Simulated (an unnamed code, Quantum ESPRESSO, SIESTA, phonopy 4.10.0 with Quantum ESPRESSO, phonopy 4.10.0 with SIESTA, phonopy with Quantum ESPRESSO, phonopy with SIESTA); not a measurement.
# BaY (Pm-3m): what a setting does to phonons from forces

Aim: how the phonons of BaY (Pm-3m) from displaced cells move with one setting.

Method: DFT LDA, plane waves, GBRV ultrasoft pseudopotentials (first level), in Quantum ESPRESSO 7.5.

The structure was built from a prototype and need not be the compound's stable phase.

## (1) The starting structure

Symmetry: Pm-3m, No. 221, cubic system. Conventional cell: a = 4.636 Å, b = 4.636 Å, c = 4.636 Å, α = 90.00°, β = 90.00°, γ = 90.00°. Nearest to Ba lie 8 Y at 4.01 Å. Nearest to Y lie 8 Ba at 4.01 Å. Farther neighbours are not listed.

## (2) A first look

A cheap run with smearing and empty bands tells whether the crystal has a gap, which sets the smearing width and the k meshes later on.

This step: DFT LDA, scalar-relativistic, plane waves, PAW; PAW set soft_1 (unnamed code).

input.yaml

```yaml
crystal:
  lattice:
    - [4.63602, 0.0, 0.0]
    - [0.0, 4.63602, 0.0]
    - [0.0, 0.0, 4.63602]
  atoms:
    - { symbol: Ba, position: [0.0, 0.0, 0.0] }
    - { symbol: "Y", position: [0.5, 0.5, 0.5] }
kpoints:
  mp_grid: { grid: [4, 4, 4] }
hamiltonian:
  xc: lda
  pseudopotentials: { kind: paw, paw: { folder: soft_1 }, xc_functional: pbe }
scf:
  occupations: { method: gaussian, width: 0.1 }
output:
  forces: true
  stress: true
  eigenvalues: true
```

Launch:

```
$ dft run input.yaml --threads 2 --pin off --max-ram 5120MiB --backend cpu --events-out ev --progress --plain --runs-dir out
```

Numbers of over 12 decimals in the logs are rounded to 6 here.

Log:

```text
Engine: dft, aarch64-unknown-linux-gnu
Pseudopotentials: kind: paw
Pseudopotential: Ba, paw, valence charge 10, recommended cutoff 420 eV (normal), soft_1/Ba.paw
Pseudopotential: Y, paw, valence charge 11, recommended cutoff 420 eV (normal), soft_1/Y.paw
Functional definition: SPW92
  exchange = slater_x
  correlation = pw_c
Crystal: 2 atoms, lattice volume = 99.641 Å³
Basis set: ecut = 420 eV, 1935 PW (Γ)
Bands: 15, of which v1, the nominal top of the filled ones, is band 11 counted from 1 (10 counted from 0)
Symmetry: 48 space group operations
Space group: Pm-3m (ITA 221), of the structure as read, at distance tolerance 4.6e-5 Å
k-points: 10 of 64
Non-local potential: Ba, projectors of the file, l = 0: 3, l = 1: 2, l = 2: 2, l = 3: 2
Non-local potential: Y, projectors of the file, l = 0: 3, l = 1: 2, l = 2: 2, l = 3: 1
[...]
E_ewald      = -1247.801326
  E_core_change = 0.612105  (= ΣΔE_core)
  E_smearing   = -0.028600  (= −TS)
  E_closure    = -0.000000  (closes the sum)
  Σ components = -9524.298123   (vs F -9524.298123, Δ=0.00e0)
--- Forces (eV/Å), atoms counted from 1 ---
  atom   1  Ba    -0.00000000     0.00000000    -0.00000000
  atom   2  Y      0.00000000     0.00000000    -0.00000000
  max |Σ_I F_I| component: 1.13e-29 eV/Å
--- Stress (GPa, compression-positive) ---
       -3.761275       0.000000       0.000000
        0.000000      -3.761275       0.000000
        0.000000       0.000000      -3.761275
  P = ⅓ Tr σ = -3.7613 GPa (-37.613 kbar)
--- Band table (eV; the first three rows and the last of 10) ---
  k-point 0: bands = [... 7 lower, -6.8809, 2.9044, 5.6406, 5.6406, 7.7211, 7.7211, 7.7211, 9.5061]
  k-point 1: bands = [... 7 lower, -6.8748, 3.5288, 5.8630, 5.9694, 7.6162, 7.6162, 7.9047, 8.6055]
  k-point 2: bands = [... 7 lower, -6.8687, 4.8870, 5.1335, 6.6058, 7.5418, 7.5850, 7.5850, 8.1437]
  k-point 9: bands = [... 7 lower, -7.0373, 6.3392, 6.3392, 6.3392, 6.8403, 6.8403, 6.8403, 8.2946]
[key lines of the parts left out:]
SCF converged after 7 iterations
Free energy (F): -9524.298123 eV
Fermi energy:    6.417284 eV
```

Elapsed: 0.55 s, on 2 threads of Arm Neoverse V2, shared host; peak memory 0.3 GiB.

Numbers from this step:

| Item | Value |
| --- | --- |
| pressure | -3.761 GPa |
| volume per atom | 49.82 Å³ |
| gap on the k-mesh | 0 eV |

No gap opens on this mesh, so smearing is kept; the start stands at -3.8 GPa.

## (3) The level's own cell, Quantum ESPRESSO LDA

A level has its own equilibrium cell, which is sought here; levels that aren't relaxed below take the first one's cell. Plane waves with GBRV ultrasoft potentials: the basis doesn't move with the atoms and converges with the cutoff.

This step: DFT LDA, plane waves, GBRV ultrasoft pseudopotentials (Quantum ESPRESSO 7.5).

relax.py

```python
import os
import numpy as np
from ase.io import read, write
from ase.calculators.espresso import Espresso, EspressoProfile
from ase.constraints import FixSymmetry
from ase.optimize import BFGS
from ase.filters import FrechetCellFilter

def calculator(label):
    return Espresso(profile=EspressoProfile(command='mpirun -n 2 pw.x -nk 2', pseudo_dir=os.path.abspath('pseudo')), directory=label,
                    pseudopotentials={'Ba': 'Ba.upf', 'Y': 'Y.upf'}, kpts=(10, 10, 10),
                    input_data=dict(ecutwfc=54.0, ecutrho=324.0, occupations='smearing', smearing='fd', degauss=0.00735, conv_thr=1e-10,
                                    mixing_beta=0.7, electron_maxstep=200, tprnfor=True, tstress=True))

atoms = read('POSCAR')
atoms.set_constraint(FixSymmetry(atoms, symprec=1e-3))
atoms.calc = calculator('relax')
opt = BFGS(FrechetCellFilter(atoms), trajectory='relax.traj')
if not opt.run(fmax=0.002, steps=80):
    raise RuntimeError('relaxation not converged')
print('cell', atoms.cell.cellpar().round(4), 'volume per atom', round(atoms.get_volume() / len(atoms), 4))
```

POSCAR

```
Ba Y 
 1.0000000000000000
     4.6360200000000003    0.0000000000000000    0.0000000000000000
     0.0000000000000000    4.6360200000000003    0.0000000000000000
     0.0000000000000000    0.0000000000000000    4.6360200000000003
 Ba  Y  
   1   1
Direct
  0.0000000000000000  0.0000000000000000  0.0000000000000000
  0.4999999999999999  0.4999999999999999  0.4999999999999999
```

Launch:

```
$ python relax.py
```

Log:

```text
[clock times left out]
Step          Energy          fmax
BFGS:    0    -2219.120978        1.191784
BFGS:    1    -2219.178998        1.096410
BFGS:    2    -2219.440357        0.275271
BFGS:    3    -2219.454822        0.043514
BFGS:    4    -2219.454984        0.001469
cell [ 4.2395  4.2395  4.2395 90.     90.     90.    ] volume per atom 38.0985
```

Relaxation path:

| step | energy less that of the first step (eV) | volume (Å³) |
| --- | --- | --- |
| 1 | 0.0000 | 99.64 |
| 2 | -0.0580 | 97.13 |
| 3 | -0.3194 | 72.42 |
| 4 | -0.3338 | 76.81 |
| 5 | -0.3340 | 76.20 |

| conventional cell, symmetrised | before | after | change |
| --- | --- | --- | --- |
| a (Å) | 4.636 | 4.239 | -8.6 % |
| b (Å) | 4.636 | 4.239 | -8.6 % |
| c (Å) | 4.636 | 4.239 | -8.6 % |
| volume (Å³/atom) | 49.82 | 38.10 | -23.5 % |

Final coordinates:

```
Ba Y
1.0
     4.23948    0.00000    0.00000
     0.00000    4.23948    0.00000
     0.00000    0.00000    4.23948
Ba Y
1 1
Direct
  0.00000 0.00000 0.00000
  0.50000 0.50000 0.50000
```

Worked out from the results:

```yaml
volume_per_atom: 38.10 Å³
```

The cutoff is raised for this step, since the stress converges more slowly than the forces and a low one would shrink the cell.

## (4) Displaced cells, Quantum ESPRESSO LDA (own cell)

At the zone centre all cells move alike, so single atoms of the unit cell are moved, by 0.02 Å along the few directions that symmetry leaves unlike. A plane-wave run of another program serves as the yardstick of the series.

forces.py

```python
import os
import numpy as np
from ase.io import read, write
from ase.calculators.espresso import Espresso, EspressoProfile
from glob import glob

def calculator(label):
    return Espresso(profile=EspressoProfile(command='mpirun -n 2 pw.x -nk 2', pseudo_dir=os.path.abspath('pseudo')), directory=label,
                    pseudopotentials={'Ba': 'Ba.upf', 'Y': 'Y.upf'}, kpts=(10, 10, 10),
                    input_data=dict(ecutwfc=40.0, ecutrho=240.0, occupations='smearing', smearing='fd', degauss=0.00735, conv_thr=1e-10,
                                    mixing_beta=0.7, electron_maxstep=200, tprnfor=True, tstress=False))

forces = []
for name in sorted(glob('POSCAR-*')):
    atoms = read(name, format='vasp')
    atoms.calc = calculator(name.replace('POSCAR', 'disp'))
    forces.append(atoms.get_forces())
    print(name, 'energy', round(atoms.get_potential_energy(), 6), 'eV  largest force', round(float(abs(forces[-1]).max()), 5), 'eV/A', flush=True)
np.save('forces.npy', np.array(forces))
```

POSCAR

```
Ba Y 
 1.0000000000000000
     4.2394788999999999    0.0000000000000000    0.0000000000000000
     0.0000000000000000    4.2394788999999999    0.0000000000000000
     0.0000000000000000    0.0000000000000000    4.2394788999999999
 Ba  Y  
   1   1
Direct
  0.0000000000000000  0.0000000000000000  0.0000000000000000
  0.5000000000000000  0.5000000000000000  0.5000000000000000
```

displace.py

```python
import phonopy
from phonopy.interface.calculator import read_crystal_structure, write_supercells_with_displacements

cell, info = read_crystal_structure('POSCAR', interface_mode='vasp')
ph = phonopy.Phonopy(cell, supercell_matrix=[1, 1, 1], primitive_matrix='P')
ph.generate_displacements(distance=0.02)
write_supercells_with_displacements('vasp', ph.supercell, ph.supercells_with_displacements)
ph.save('phonopy_disp.yaml')
print(len(ph.supercells_with_displacements), 'displaced supercells of', len(ph.supercell), 'atoms')
```

Launch:

```
$ python displace.py
$ python forces.py
```

Log:

```text
POSCAR-001 energy -2219.447014 eV  largest force 0.04272 eV/A
POSCAR-002 energy -2219.447122 eV  largest force 0.04273 eV/A
```

The largest force component is 0.043 eV/Å. The forces are taken at 40 Ry, well under the cutoff of the relaxation, so they carry a larger basis error.

## (5) Force constants by phonopy, Quantum ESPRESSO LDA (own cell)

Forces over shifts give the constants, symmetry fills in the rest, and the drift of the forces is removed so that the acoustic modes vanish at Γ.

phonons.py

```python
import numpy as np
import phonopy

ph = phonopy.load('phonopy_disp.yaml', produce_fc=False, is_nac=False)
f = np.load('forces.npy')
ph.forces = f - f.mean(axis=1, keepdims=True)
ph.produce_force_constants()
ph.symmetrize_force_constants()
ph.run_qpoints([[0, 0, 0]])
print('THz', np.round(ph.qpoints.frequencies[0], 3))
ph.set_irreps([0, 0, 0], degeneracy_tolerance=0.05)
ph.show_irreps()
```

Launch:

```
$ python phonons.py
```

Log:

```text
THz [-0.    0.    0.    3.11  3.11  3.11]

-------------------------------
  Irreducible representations
-------------------------------
q-point: [0. 0. 0.]
Point group: m-3m
Point group at q-point: m-3m

Original rotation matrices:

     1         2         3         4         5         6
 --------  --------  --------  --------  --------  --------
  1  0  0  -1  0  0   0 -1  0   0  1  0  -1  0  0   1  0  0
  0  1  0   0 -1  0   1  0  0  -1  0  0   0 -1  0   0  1  0
  0  0  1   0  0 -1   0  0  1   0  0 -1   0  0  1   0  0 -1

     7         8         9        10        11        12
 --------  --------  --------  --------  --------  --------
  0  1  0   0 -1  0   1  0  0  -1  0  0   0 -1  0   0  1  0
 -1  0  0   1  0  0   0 -1  0   0  1  0  -1  0  0   1  0  0
  0  0  1   0  0 -1   0  0 -1   0  0  1   0  0 -1   0  0  1

    13        14        15        16        17        18
 --------  --------  --------  --------  --------  --------
 -1  0  0   1  0  0   0  1  0   0 -1  0   0  0  1   0  0 -1
  0  1  0   0 -1  0   1  0  0  -1  0  0   1  0  0  -1  0  0
  0  0 -1   0  0  1   0  0 -1   0  0  1   0  1  0   0 -1  0

    19        20        21        22        23        24
 --------  --------  --------  --------  --------  --------
  0  0  1   0  0 -1   0  0  1   0  0 -1   0  0  1   0  0 -1
  0 -1  0   0  1  0  -1  0  0   1  0  0   0  1  0   0 -1  0
  1  0  0  -1  0  0   0 -1  0   0  1  0  -1  0  0   1  0  0

    25        26        27        28        29        30
 --------  --------  --------  --------  --------  --------
  0  0 -1   0  0  1   0  0 -1   0  0  1   0  0 -1   0  0  1
  1  0  0  -1  0  0   0 -1  0   0  1  0  -1  0  0   1  0  0
  0 -1  0   0  1  0  -1  0  0   1  0  0   0  1  0   0 -1  0

    31        32        33        34        35        36
 --------  --------  --------  --------  --------  --------
  0  0 -1   0  0  1   0  1  0   0 -1  0   1  0  0  -1  0  0
[...]
37        38        39        40        41        42
 --------  --------  --------  --------  --------  --------
[...]
43        44        45        46        47        48
 --------  --------  --------  --------  --------  --------
[...]
Transformation matrix:

 1.000  0.000  0.000
 0.000  1.000  0.000
 0.000  0.000  1.000

Rotation matrices after transformation matrix:

     E         i        C4        S4       C4^2       sgh
 --------  --------  --------  --------  --------  --------
[...]
C4        S4       C4^2       sgh       C2        sgd
 --------  --------  --------  --------  --------  --------
[...]
C4^2       sgh       C2        sgd       C3        S6
 --------  --------  --------  --------  --------  --------
[...]
C2        sgd       C3        S6        C4        S4
 --------  --------  --------  --------  --------  --------
[...]
C3        S6        C2        sgd       C3        S6
 --------  --------  --------  --------  --------  --------
[...]
C4        S4        C3        S6        C4        S4
 --------  --------  --------  --------  --------  --------
[...]
0  1  0   0 -1  0   0  0  1   0  0 -1   0  0  1   0  0 -1
  1  0  0  -1  0  0   1  0  0  -1  0  0   0 -1  0   0  1  0

    C3        S6        C2        sgd       C3        S6
 --------  --------  --------  --------  --------  --------
  0 -1  0   0  1  0  -1  0  0   1  0  0   0 -1  0   0  1  0
  0  0  1   0  0 -1   0  0  1   0  0 -1   0  0 -1   0  0  1
 -1  0  0   1  0  0   0  1  0   0 -1  0   1  0  0  -1  0  0

    C2        sgd       C3        S6        C4        S4
 --------  --------  --------  --------  --------  --------
 -1  0  0   1  0  0   0  1  0   0 -1  0   1  0  0  -1  0  0
  0  0 -1   0  0  1   0  0 -1   0  0  1   0  0 -1   0  0  1
  0 -1  0   0  1  0  -1  0  0   1  0  0   0  1  0   0 -1  0

Character table:

  1 (  -0.000): T1u
    ( 3,   0.0) ( 3, 180.0) ( 1,   0.0) ( 1, 180.0) ( 1, 180.0) ( 1,   0.0)
    ( 1,   0.0) ( 1, 180.0) ( 1, 180.0) ( 1,   0.0) ( 1, 180.0) ( 1,   0.0)
    ( 1, 180.0) ( 1,   0.0) ( 1, 180.0) ( 1,   0.0) ( 0,   0.0) ( 0,   0.0)
    ( 1, 180.0) ( 1,   0.0) ( 0,   0.0) ( 0,   0.0) ( 1,   0.0) ( 1, 180.0)
    ( 0,   0.0) ( 0,   0.0) ( 1, 180.0) ( 1,   0.0) ( 0,   0.0) ( 0,   0.0)
    ( 1,   0.0) ( 1, 180.0) ( 0,   0.0) ( 0,   0.0) ( 1,   0.0) ( 1, 180.0)
    ( 0,   0.0) ( 0,   0.0) ( 1, 180.0) ( 1,   0.0) ( 0,   0.0) ( 0,   0.0)
    ( 1, 180.0) ( 1,   0.0) ( 0,   0.0) ( 0,   0.0) ( 1,   0.0) ( 1, 180.0)

  4 (   3.110): T1u
    ( 3,   0.0) ( 3, 180.0) ( 1,   0.0) ( 1, 180.0) ( 1, 180.0) ( 1,   0.0)
    ( 1,   0.0) ( 1, 180.0) ( 1, 180.0) ( 1,   0.0) ( 1, 180.0) ( 1,   0.0)
    ( 1, 180.0) ( 1,   0.0) ( 1, 180.0) ( 1,   0.0) ( 0,   0.0) ( 0,   0.0)
    ( 1, 180.0) ( 1,   0.0) ( 0,   0.0) ( 0,   0.0) ( 1,   0.0) ( 1, 180.0)
    ( 0,   0.0) ( 0,   0.0) ( 1, 180.0) ( 1,   0.0) ( 0,   0.0) ( 0,   0.0)
    ( 1,   0.0) ( 1, 180.0) ( 0,   0.0) ( 0,   0.0) ( 1,   0.0) ( 1, 180.0)
    ( 0,   0.0) ( 0,   0.0) ( 1, 180.0) ( 1,   0.0) ( 0,   0.0) ( 0,   0.0)
    ( 1, 180.0) ( 1,   0.0) ( 0,   0.0) ( 0,   0.0) ( 1,   0.0) ( 1, 180.0)
```

Numbers from this step:

```yaml
highest_optical_zone_centre_mode_no_lo_to_term: 103.8 cm⁻¹
lowest_optical_zone_centre_mode: 103.8 cm⁻¹
```

No LO-TO term; unit eigenvectors of the mass-weighted matrix. The modes at Γ (shares of kinetic energy by element, %):

| mode | frequency (cm⁻¹) | symmetry | Ba % | Y % |
| --- | --- | --- | --- | --- |
| 1 | 0.0 | T1u | 61 | 39 |
| 2 | 0.0 | T1u | 61 | 39 |
| 3 | 0.0 | T1u | 61 | 39 |
| 4 | 103.8 | T1u | 39 | 61 |
| 5 | 103.8 | T1u | 39 | 61 |
| 6 | 103.8 | T1u | 39 | 61 |

Displacements in mode 4 (103.8 cm⁻¹), the largest set to 1:
```
Ba1  0.00 -0.65  0.00
Y2   0.00  1.00  0.00
```

The lowest optical mode at Γ lies at 104 cm⁻¹.

## (6) Forces on displaced atoms, cutoff 600 Ry

The cutoff sets the plane-wave basis or, with atomic orbitals, the real-space grid on which the energy ripples as atoms move; second derivatives magnify both errors, so it is scanned. Strictly confined atomic orbitals (DZP) keep the basis small; forces then carry an error of the basis and a ripple from the real-space grid.

This step: DFT LDA, numerical atomic orbitals (DZP), PseudoDojo norm-conserving pseudopotentials converted to PSML (SIESTA 5.4.2).

forces.py

```python
import os
import numpy as np
from ase.io import read, write
from ase.units import Rydberg
from ase.calculators.siesta import Siesta
from ase.calculators.siesta.parameters import Species
from glob import glob

def calculator(label):
    return Siesta(label='siesta', directory=label, command='mpirun -n 2 siesta < PREFIX.fdf > PREFIX.out', xc='PW92', basis_set='DZP',
                  energy_shift=0.002 * Rydberg, mesh_cutoff=600 * Rydberg, spin='non-polarized', pseudo_path=os.path.abspath('pseudo'), symlink_pseudos=True,
                  species=[Species(symbol=e, basis_set='DZP', pseudopotential=e + '.psml') for e in ['Ba', 'Y']],
                  fdf_arguments={'kgrid.MonkhorstPack': ['10 0 0 0.0', '0 10 0 0.0', '0 0 10 0.0'], 'SCF.DM.Tolerance': 1e-6, 'MaxSCFIterations': 200, 'SCF.MustConverge': True,
                                 'ElectronicTemperature': '0.1 eV', 'SCF.Mixer.Weight': 0.2, 'SCF.Mixer.History': 8, 'Diag.ParallelOverK': True})

forces = []
for name in sorted(glob('POSCAR-*')):
    atoms = read(name, format='vasp')
    atoms.calc = calculator(name.replace('POSCAR', 'disp'))
    forces.append(atoms.get_forces())
    print(name, 'energy', round(atoms.get_potential_energy(), 6), 'eV  largest force', round(float(abs(forces[-1]).max()), 5), 'eV/A', flush=True)
np.save('forces.npy', np.array(forces))
```

POSCAR is that of step 4.

displace.py is that of step 4.

Launch:

```
$ python displace.py
$ python forces.py
```

Log:

```text
POSCAR-001 energy -1875.054438 eV  largest force 0.0745 eV/A
POSCAR-002 energy -1875.054431 eV  largest force 0.0744 eV/A
```

The largest force component is 0.074 eV/Å.

## (7) From forces to phonons, cutoff 600 Ry

phonons.py is that of step 5.

Launch:

```
$ python phonons.py
```

Log:

```text
THz [0.    0.    0.    4.105 4.105 4.105]

-------------------------------
  Irreducible representations
-------------------------------
q-point: [0. 0. 0.]
Point group: m-3m
Point group at q-point: m-3m

Original rotation matrices:

     1         2         3         4         5         6
 --------  --------  --------  --------  --------  --------
  1  0  0  -1  0  0   0 -1  0   0  1  0  -1  0  0   1  0  0
  0  1  0   0 -1  0   1  0  0  -1  0  0   0 -1  0   0  1  0
  0  0  1   0  0 -1   0  0  1   0  0 -1   0  0  1   0  0 -1

     7         8         9        10        11        12
 --------  --------  --------  --------  --------  --------
[...]
13        14        15        16        17        18
 --------  --------  --------  --------  --------  --------
[...]
37        38        39        40        41        42
[...]
43        44        45        46        47        48
[...]
Transformation matrix:

 1.000  0.000  0.000
 0.000  1.000  0.000
 0.000  0.000  1.000

Rotation matrices after transformation matrix:

[...]
C4        S4       C4^2       sgh       C2        sgd
[...]
C4^2       sgh       C2        sgd       C3        S6
[...]
C2        sgd       C3        S6        C4        S4
[...]
C3        S6        C2        sgd       C3        S6
[...]
C4        S4        C3        S6        C4        S4
[...]
C3        S6        C2        sgd       C3        S6
 --------  --------  --------  --------  --------  --------
[...]
C2        sgd       C3        S6        C4        S4
 --------  --------  --------  --------  --------  --------
[...]
0  0 -1   0  0  1   0  0 -1   0  0  1   0  0 -1   0  0  1
  0 -1  0   0  1  0  -1  0  0   1  0  0   0  1  0   0 -1  0

Character table:

  1 (   0.000): T1u
    ( 3,   0.0) ( 3, 180.0) ( 1,   0.0) ( 1, 180.0) ( 1, 180.0) ( 1,   0.0)
    ( 1,   0.0) ( 1, 180.0) ( 1, 180.0) ( 1,   0.0) ( 1, 180.0) ( 1,   0.0)
    ( 1, 180.0) ( 1,   0.0) ( 1, 180.0) ( 1,   0.0) ( 0,   0.0) ( 0,   0.0)
[...]
4 (   4.105): T1u
[...]
( 0,   0.0) ( 0,   0.0) ( 1, 180.0) ( 1,   0.0) ( 0,   0.0) ( 0,   0.0)
    ( 1, 180.0) ( 1,   0.0) ( 0,   0.0) ( 0,   0.0) ( 1,   0.0) ( 1, 180.0)
```

The highest optical mode goes from 104 cm⁻¹ in the first run to 137 cm⁻¹ in the same cell.

## (8) The two compared: Quantum ESPRESSO LDA GBRV ultrasoft 40 (own cell) and SIESTA LDA DZP, grid 600 Ry

Both runs label their modes, so like is set beside like.

Numbers from this step:

```
root-mean-square difference : 33.18 cm⁻¹
largest difference          : 33.18 cm⁻¹
```

Optical modes, paired by symmetry label. Frequencies side by side, by row:

| q (reciprocal lattice) | mode | Quantum ESPRESSO LDA GBRV ultrasoft 40 (own cell) (cm⁻¹) | SIESTA LDA DZP, grid 600 Ry (cm⁻¹) |
| --- | --- | --- | --- |
| 0 0 0 | 4 | 103.8 | 136.9 |
| 0 0 0 | 5 | 103.8 | 136.9 |
| 0 0 0 | 6 | 103.8 | 136.9 |

The largest difference on the solved modes is 33.2 cm⁻¹, 32 % of the first level's highest frequency, on a mode that goes from 104 to 137 cm⁻¹.

(Continued in part 2 of 2.)

[Host names and launcher messages were left out of these logs when they were recorded.]

[Logs are printed without paths, hosts, clocks, repeated set-up lines and the standing remarks that a program may print on its own settings, such as how far it seeks lower states.]

[Hosts, paths, dates, database ids (printed as entryN), source tags and the programs' standing remarks are cut or masked in the printed files.]
